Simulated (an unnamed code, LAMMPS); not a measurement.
# Localised basis functions on amorphous cis-polybutadiene (as short chains C26H42) at 500 K (408 atoms), part 2 of 2

Aim: test how closely localised support functions follow the reference on amorphous cis-polybutadiene (as short chains C26H42) at 500 K (408 atoms), and at what cost. A setting counts as converged where the r.m.s. difference of forces stays under 1 % of the r.m.s. force.

unnamed code; Kohn-Sham DFT, PBE+D3(BJ), PAW (set soft_2), plane waves.

The cell: 156 C and 252 H. The network of contacts between molecules at the start is that of the classical potential that made the cell. The density was typed from a rule of thumb and may lie off the real one at this temperature. Sampling is at Γ alone, for a cell whose shortest periodic width is 16 Å.

So far. Step 4 (Support functions medium): Forces differ from the reference by 5.6 meV/Å r.m.s., 0.51 % of their size, within a tolerance of 1 %; the energy by -3.4 meV/atom.

## (5) Truncated density matrix

Cutting the density matrix at a range is meant to remove the step that grows fastest with size; it needs a cell with a gap.

This step: Kohn-Sham DFT, PBE+D3(BJ), PAW (set soft_2), localised support functions (medium), truncated density matrix (unnamed code).

File input.yaml:

```yaml
crystal:
  lattice:
    - [16.33906, 0.0, 0.0]
    - [0.0, 16.33906, 0.0]
    - [0.0, 0.0, 16.33906]
  atoms:
    [... the 408 atom lines of step 3 ...]
kpoints:
  mp_grid: { grid: [1, 1, 1] }
hamiltonian:
  xc: pbe
  dispersion: d3bj
scf:
  occupations: { method: fixed }
  eigensolver:
    kind:
      support_functions: { accuracy: medium, density_matrix: { truncated: {} } }
  mixing: { beta: 0.4 }
  max_iter: 150
output:
  forces: true
```

Launch:

```sh
> dft run input.yaml --threads 8 --pin off --max-ram 15872MiB --backend cpu --events-out ev --progress --plain --runs-dir out
```

Numbers of over 12 decimals in the logs are rounded to 6 here.

Log:

```text
[...]
Crystal: 408 atoms, lattice volume = 4361.955 Å³
Basis set: ecut = 420 eV, 85159 PW (Γ), exchange–correlation on 240×240×240 points (8 copies of the dense FFT grid, shifted against one another)
Bands: 461, of which v1, the nominal top of the filled ones, is band 438 counted from 1 (437 counted from 0)
Symmetry: 1 space group operations
k-points: 1
[...]
Eigensolver: Support functions (medium, 72×72×72 points, laid for a spacing of at most 0.228497 Å, radius 3.419832 Å, up to 3.527242 Å in less dense regions, 50 sites without an atom, 2 species' potentials softened for the grid, 2 wholly corrected for its errors in the mean over positions, 2 with the egg-box correction, energy correction by stochastic trace, density matrix cutoff radius 20.000000 Å)
[...]
SCF iter   1: F=—  HF=-43304.046019 eV  |F-HF|=—  |Δ(HF+E_count)|=         —  Δρ=1.11e-1  dr2=6.44e2  ethr=1.00e-1
[...]
SCF iter  15: F=—  HF=-43172.089879 eV  |F-HF|=—  |Δ(HF+E_count)|=   1.13e-3  Δρ=1.04e-5  dr2=1.14e-5  ethr=5.85e-9  κ⁻¹=4.3e-5(r=7)
SCF iter  16: F=-43172.089888 eV  HF=-43172.089888 eV  |F-HF|=5.42e-8  |Δ(HF+E_count)|=   8.90e-6  Δρ=8.04e-6  dr2=5.29e-6  ethr=1.30e-9
WARN: states of the grid below an occupied one that the support functions miss were sought only among those that the levels near the highest filled one couple to: one that couples little to each, as a local one in a large cell, is not found (with such a state the run ended in a higher one, [...]
SCF 1 converged in 16 iterations: F = -43172.106046 eV  dr2 = 5.29e-6
[...]
SCF converged after 16 iterations
[...]
Free energy (F): -43172.106046 eV
[...]
Internal energy: -43172.106046 eV  (E = F + TS)
E sigma→0 (E₀):  -43172.106046 eV
Fermi energy:    -0.956662 eV
[...]
Σ components = -43172.106046   (vs F -43172.106046, Δ=0.00e0)
--- Forces (eV/Å), atoms counted from 1 ---
  atom   1  C      0.05667922    -1.38074867    -1.60200798
  atom   2  C     -0.46595776    -3.01054391    -0.71048660
  atom   3  C     -1.25563613     4.45003236    -2.42205379
  atom   4  C      1.55150094    -1.01307842     1.71671245
[...]
atom 408  H      0.05408430    -0.28277796     0.11675119
  max |Σ_I F_I| component: 3.33e-2 eV/Å
[...]
```

Wall time 4.2 min (8 threads of Arm Neoverse V1, shared host); peak memory 6.8 GiB.

The program notes that the search for missed states was only partial.

Keys that differ from the reference: support_functions.accuracy = "medium", support_functions.density_matrix.truncated = {}, scf.max_iter = 150 and scf.mixing.beta = 0.4.

Forces differ from the reference by 5.6 meV/Å r.m.s., 0.51 % of their size, within a tolerance of 1 %; the energy by -3.4 meV/atom. It took 4.2 min and 16 cycles; the reference's time can't be set against it, since the two runs asked for unlike analyses.

## (6) The ladder side by side

Each row is set against the plane-wave reference (Kohn-Sham DFT, PBE+D3(BJ), PAW (set soft_2), plane waves; r.m.s. force component 1.10 eV/Å). Energies are set beside the reference only for runs with its functional, potentials and electron count. Times are for 8 threads of Arm Neoverse V1, shared host. The reference's time includes the DOS, the stress and grids, which some other runs skip.

```csv
run,"Δ force, r.m.s. (meV/Å)",share of r.m.s. force (%),Δ energy (meV/atom),Δ gap (eV),cycles,time,host memory (GiB)
reference,-,-,-,-,10,2.2 min,7.9
support functions medium,5.63,0.511,-3.37,-4.0e-4,13,1.9 min,5.9
truncated density matrix,5.63,0.510,-3.37,-,16,4.2 min,6.8
```

## (7) The reference in detail

With the settings judged, the reference run is read for its physics.

Neighbours are counted within 1.34 Å (H-C), 1.85 Å (C-C).

Length of the force by element and coordination:

| element | coordination | atoms | mean length of the force (eV/Å) | spread | least | most |
| --- | --- | --- | --- | --- | --- | --- |
| C | all | 156 | 2.24 | 1.06 | 0.466 | 6.39 |
| C | 3 | 72 | 2.13 | 1.02 | 0.636 | 6.39 |
| C | 4 | 84 | 2.32 | 1.09 | 0.466 | 6.04 |
| H | all | 252 | 1.22 | 0.787 | 0.243 | 5.10 |

Löwdin charges by element and coordination (they lack the spilled electrons, 0.027 e an atom on average):

```csv
element,coordination,atoms,mean charge (e),spread,least,most
C,all,156,-0.224,0.0919,-0.461,-0.106
C,3,72,-0.139,0.0149,-0.177,-0.106
C,4,84,-0.297,0.0631,-0.461,-0.240
H,all,252,0.182,0.0157,0.149,0.229
```

States in the cell by windows of 1 eV, zero at the Fermi level; the larger projections on atomic orbitals stand beside the total:

| from (eV) | to (eV) | total | C p | H s | C s |
| --- | --- | --- | --- | --- | --- |
| -14 | -13 | 25.1 | 5.3 | 4.1 | 15.3 |
| -13 | -12 | 29.5 | 7.7 | 5.0 | 16.4 |
| -12 | -11 | 19.1 | 5.8 | 3.3 | 9.7 |
| -11 | -10 | 42.3 | 13.8 | 9.9 | 18.0 |
| -10 | -9 | 40.6 | 14.8 | 11.1 | 14.0 |
| -9 | -8 | 19.7 | 9.7 | 5.4 | 4.2 |
| -8 | -7 | 57.2 | 29.7 | 15.5 | 10.8 |
| -7 | -6 | 70.2 | 50.9 | 15.9 | 1.8 |
| -6 | -5 | 90.0 | 67.8 | 19.3 | 1.4 |
| -5 | -4 | 91.3 | 66.5 | 22.1 | 1.7 |
| -4 | -3 | 109.8 | 77.4 | 30.2 | 1.5 |
| -3 | -2 | 110.1 | 71.2 | 37.4 | 0.9 |
| -2 | -1 | 17.7 | 12.2 | 5.3 | 0.1 |
| -1 | 0 | 68.7 | 61.8 | 5.9 | 0.9 |
| 0 | 1 | 1.2 | 1.1 | 0.1 | 0.0 |
| 1 | 3 | 0.0 | 0.0 | 0.0 | 0.0 |
| 3 | 4 | 6.5 | 4.4 | 1.0 | 0.4 |
| 4 | 5 | 82.8 | 50.0 | 14.6 | 5.5 |

The curve was stored every 0.100 eV, coarse against its broadening of 0.08 eV, so these counts are rough.

With fixed occupations the program's Fermi level is the highest filled level; weight inside the gap is the broadening of levels at its edges.

Between -16 and -14 eV lie 83 more states.

The levels nearest the highest filled one (over half full), pooled over k-points and spins:

| level less the highest filled one (eV) | occupation |
| --- | --- |
| -0.224 | 2 |
| -0.168 | 2 |
| -0.148 | 2 |
| -0.0729 | 2 |
| -0.0309 | 2 |
| 0 | 2 |
| 3.79 | 0 |
| 3.95 | 0 |
| 3.97 | 0 |
| 4.03 | 0 |
| 4.10 | 0 |
| 4.13 | 0 |

Valence density in the ac plane at fractional y = 0.142, with atoms of C and H within 0.2 Å of it. It is the smooth field of the valence electrons, not physical close to the nuclei.

Values in e/Å³, 13 rows by 16 columns, each cell a mean:
```
0.4 0.0 0.2 0.3 0.0 0.1 0.6 1.3 0.5 0.7 0.4 0.1 0.0 0.0 0.4 1.6
0.4 0.0 0.1 0.1 0.1 0.0 0.1 0.5 0.1 0.1 0.3 0.6 0.1 0.0 0.2 0.5
0.0 0.0 0.1 0.2 0.9 0.3 0.0 0.0 0.0 0.1 0.2 0.1 0.0 0.0 0.0 0.0
0.0 0.0 0.4 0.4 0.4 0.1 0.0 0.0 0.0 0.0 0.0 0.0 0.0 0.0 0.0 0.0
0.0 0.0 0.1 0.6 0.5 0.0 0.0 0.2 0.5 0.5 0.0 0.0 0.0 0.1 0.2 0.0
0.0 0.1 0.1 0.1 0.1 0.0 0.0 0.3 1.4 0.5 0.0 0.0 0.0 0.1 0.1 0.0
0.0 0.3 0.4 0.1 0.0 0.0 0.0 0.5 1.5 0.6 0.0 0.1 0.1 0.5 0.3 0.0
0.0 0.3 1.4 0.5 0.0 0.0 0.0 0.1 0.2 0.3 0.0 0.0 0.2 1.1 1.2 0.3
0.0 0.1 1.1 1.0 0.2 0.0 0.0 0.0 0.0 0.0 0.0 0.1 1.0 1.4 0.3 0.0
0.0 0.1 0.5 0.4 0.1 0.0 0.0 0.0 0.0 0.0 0.0 0.0 0.2 1.3 1.1 0.2
0.0 0.0 0.0 0.1 0.2 0.0 0.0 0.0 0.0 0.0 0.0 0.0 0.1 0.3 0.1 0.0
0.0 0.0 0.0 0.1 0.4 0.8 0.8 0.1 0.0 0.0 0.0 0.0 0.0 0.0 0.0 0.0
0.1 0.0 0.0 0.0 0.1 0.4 0.6 0.4 0.9 1.1 0.8 0.1 0.0 0.0 0.0 0.4
```
Columns run along a (16.3 Å), rows up along c (16.3 Å). Atoms in or near the plane, at fractional coordinates: C at (0.52, 0.49), C at (0.53, 0.58), H at (0.57, 0.45), H at (0.57, 0.62), C at (0.60, 0.99), C at (0.17, 0.31), C at (0.16, 0.41), H at (0.71, 0.89), H at (0.45, 0.89), H at (0.24, 0.30), H at (0.25, 0.62), C at (0.95, 0.94), C at (0.87, 0.41), H at (0.97, 0.00) and more.

Electrostatic potential energy in the ac plane at fractional y = 0.142, with atoms of C and H within 0.2 Å of it. With pseudopotentials it is smooth inside the atoms' cores, unlike the true potential.

Values in eV, 13 rows by 16 columns, each cell a mean:
```
 -3   4  -1  -1   4   4  -6 -23  -3 -11  -3   3   4   4  -3 -27
 -4   4   3   2   4   4   3  -8   3   4   0 -10   3   4   1  -4
  4   4   3   2 -10   1   4   4   4   3   0   4   4   4   4   4
  4   3  -6   0  -1   2   4   4   4   4   4   4   4   4   4   3
  4   4   4  -5  -5   4   4   3  -4  -7   4   3   4   2   0   4
  4   4   4   3   3   4   4   1 -24  -4   4   4   4   4   4   4
  5   0  -1   4   4   4   4  -4 -26  -7   4   3   3  -3   1   4
  5   1 -25  -7   4   5   4   3   1  -2   3   3   2 -15 -20  -4
  4   3 -18 -14   0   4   5   5   4   4   4   1 -16 -25   0   4
  4   3  -5  -3   2   4   5   4   4   4   4   4   0 -21 -17   0
  4   3   4   2   1   4   4   4   4   4   4   4   1  -2   3   4
  4   4   4   3   0 -12 -10   4   4   4   4   4   4   4   4   4
  2   4   4   4   4  -4  -6  -3 -15 -15 -11   3   4   5   4  -4
```
Columns run along a (16.3 Å; values clipped at the 3rd and 97th percentile), rows up along c (16.3 Å). Atoms in or near the plane, at fractional coordinates: C at (0.52, 0.49), C at (0.53, 0.58), H at (0.57, 0.45), H at (0.57, 0.62), C at (0.60, 0.99), C at (0.17, 0.31), C at (0.16, 0.41), H at (0.71, 0.89), H at (0.45, 0.89), H at (0.24, 0.30), H at (0.25, 0.62), C at (0.95, 0.94), C at (0.87, 0.41), H at (0.97, 0.00) and more.

Mean Löwdin charges: C -0.22, H +0.18 e (they miss 1.2 % of the electrons, so they add up to more than the cell's charge). The largest share in the top eV of filled states is C p (90 % of the projected weight), and in the lowest eV of empty states C p (74 % of the projected weight).

## (8) Local order

Bonds and neighbours are counted at the geometry of the runs.

Density 0.81 g/cm³, 10.69 Å³ an atom.

Pair distribution functions g(r), in bins of 0.1 Å:

| r (Å) | total | H-H | H-C | C-C |
| --- | --- | --- | --- | --- |
| 0.85 | 0.00 | 0.00 | 0.00 | 0.00 |
| 0.95 | 0.04 | 0.00 | 0.09 | 0.00 |
| 1.05 | 5.31 | 0.00 | 11.20 | 0.00 |
| 1.15 | 3.49 | 0.00 | 7.38 | 0.00 |
| 1.25 | 0.03 | 0.00 | 0.00 | 0.17 |
| 1.35 | 0.80 | 0.00 | 0.00 | 5.48 |
| 1.45 | 0.98 | 0.00 | 0.00 | 6.73 |
| 1.55 | 1.16 | 0.18 | 0.00 | 7.50 |
| 1.65 | 0.35 | 0.89 | 0.00 | 0.11 |
| 1.75 | 0.73 | 1.92 | 0.00 | 0.00 |
| 1.85 | 0.32 | 0.78 | 0.05 | 0.00 |
| 1.95 | 0.31 | 0.23 | 0.46 | 0.00 |
| 2.05 | 1.33 | 0.39 | 2.51 | 0.00 |
| 2.15 | 2.16 | 0.78 | 3.94 | 0.00 |
| 2.25 | 1.47 | 1.37 | 2.00 | 0.00 |
| 2.35 | 0.56 | 1.09 | 0.16 | 0.46 |
| 2.45 | 1.09 | 1.77 | 0.19 | 2.22 |
| 2.55 | 1.17 | 1.31 | 0.44 | 3.13 |
| 2.65 | 1.12 | 1.29 | 1.13 | 0.61 |
| 2.75 | 0.86 | 0.95 | 1.03 | 0.08 |
| 2.85 | 0.94 | 1.27 | 0.95 | 0.04 |
| 2.95 | 0.77 | 0.99 | 0.75 | 0.23 |
| 3.05 | 1.04 | 1.48 | 0.85 | 0.49 |
| 3.15 | 0.77 | 0.96 | 0.69 | 0.54 |
| 3.25 | 0.78 | 0.57 | 1.10 | 0.27 |
| 3.35 | 0.88 | 0.79 | 1.09 | 0.48 |
| 3.45 | 0.86 | 0.79 | 1.03 | 0.53 |
| 3.55 | 0.92 | 0.93 | 1.06 | 0.47 |
| 3.65 | 0.84 | 0.90 | 0.85 | 0.64 |
| 3.75 | 0.92 | 0.99 | 0.88 | 0.87 |
| 3.85 | 0.95 | 1.06 | 0.86 | 0.94 |
| 3.95 | 0.90 | 1.00 | 0.88 | 0.69 |
| 4.05 | 0.97 | 1.14 | 0.86 | 0.85 |
| 4.15 | 0.98 | 1.02 | 0.95 | 0.97 |
| 4.25 | 0.92 | 0.96 | 0.93 | 0.76 |
| 4.35 | 1.01 | 0.92 | 1.04 | 1.13 |
| 4.45 | 1.01 | 0.97 | 1.04 | 1.04 |
| 4.55 | 0.94 | 0.94 | 0.98 | 0.78 |
| 4.65 | 1.00 | 1.00 | 1.00 | 0.98 |
| 4.75 | 0.99 | 0.98 | 0.96 | 1.11 |
| 4.85 | 0.93 | 0.96 | 0.91 | 0.91 |
| 4.95 | 0.99 | 0.88 | 1.06 | 1.11 |
| 5.05 | 1.01 | 1.03 | 0.99 | 1.01 |
| 5.15 | 1.00 | 0.92 | 1.01 | 1.16 |

Bonds by pair of elements; cutoffs follow the first minimum of g(r), held within bounds set by covalent radii, and pairs that aren't listed don't count as bonded:

```csv
pair A-B,cutoff (Å),bonds,mean length (Å),spread (Å),shortest (Å),B about A,A about B
H-C,1.34,252,1.09,0.036,0.985,1,1.61
C-C,1.85,150,1.47,0.076,1.29,1.92,1.92
```

How many atoms have how many bonded neighbours:

| element | mean | 1 | 3 | 4 |
| --- | --- | --- | --- | --- |
| C | 3.54 | 0 | 72 | 84 |
| H | 1 | 252 | 0 | 0 |

Counting bonds as in the table, 54 % of C atoms have 4 and all H atoms have 1 bonded neighbour.

The surroundings of C220, which bears the longest force, nearest first, numbered as they follow in the input and with coordinates relative to it.

```csv
atom,x,y,z,distance (Å),bonds,Löwdin charge (e),Fx,Fy,Fz (eV/Å)
C220,0.00,0.00,0.00,0.00,3,-0.14,1.49,-6.07,-1.36
H255,-0.26,0.93,0.31,1.01,1,0.21,-1.35,2.45,1.52
C219,-0.39,-1.26,0.47,1.40,3,-0.16,0.27,2.25,1.38
C221,1.01,0.00,-1.15,1.53,4,-0.29,0.12,4.81,3.00
H256,0.68,-0.71,-1.80,2.05,1,0.21,-0.27,-2.40,-2.48
H257,0.90,1.02,-1.55,2.06,1,0.17,-0.20,-0.16,-0.81
H254,-0.99,-1.34,1.40,2.18,1,0.18,-0.15,0.43,-0.57
C222,2.50,-0.04,-0.69,2.59,4,-0.25,-0.43,-0.59,-1.78
C218,0.18,-2.59,0.15,2.61,4,-0.26,0.07,-0.46,-3.58
H259,2.43,-0.98,-0.14,2.63,1,0.17,1.24,-0.21,0.20
```

The column of bonds counts only the pairs H-C within 1.34 Å, C-C within 1.85 Å; other neighbours, such as metal atoms beside each other in a compound, aren't counted, and periodic images can show an atom twice.

## (9) What came out

```json
{"free energy per atom": "-105.8106 eV/atom", "pressure": "1.928 GPa", "r.m.s. force component": "1.102 eV/Å", "gap (highest filled to lowest empty level)": "3.792 eV", "wall time of the 3 DFT runs": "8.3 min"}
```

In words: Against plane waves at 420 eV, the forces differ by 5.6 meV/Å (0.51 %) with support functions medium. Differences between support functions and plane waves include what basis error the plane-wave run still has.

Between filled and empty levels lie 3.79 eV (at Γ alone); a semilocal functional tends to put such gaps too low. In a disordered cell it changes from sample to sample, and tail or defect levels can set it. Counting bonds as in the table, 54 % of C atoms have 4 and all H atoms have 1 bonded neighbour.

**Limits.** The force components of 1.1 eV/Å r.m.s. hold both thermal displacement and the mismatch between the potential that made the cell and DFT, above all in bond lengths inside molecules. The pressure of 1.9 GPa is that of one thermal frame, in which the classical model's bond lengths enter as well as the volume, without the kinetic term and with the strain of bonds inside molecules.

[Logs are printed without paths, hosts, clocks, repeated set-up lines and the standing remarks that a program may print on its own settings, such as how far it seeks lower states.]

[Hosts, paths, dates, database ids (printed as entryN), source tags and the programs' standing remarks are cut or masked in the printed files.]
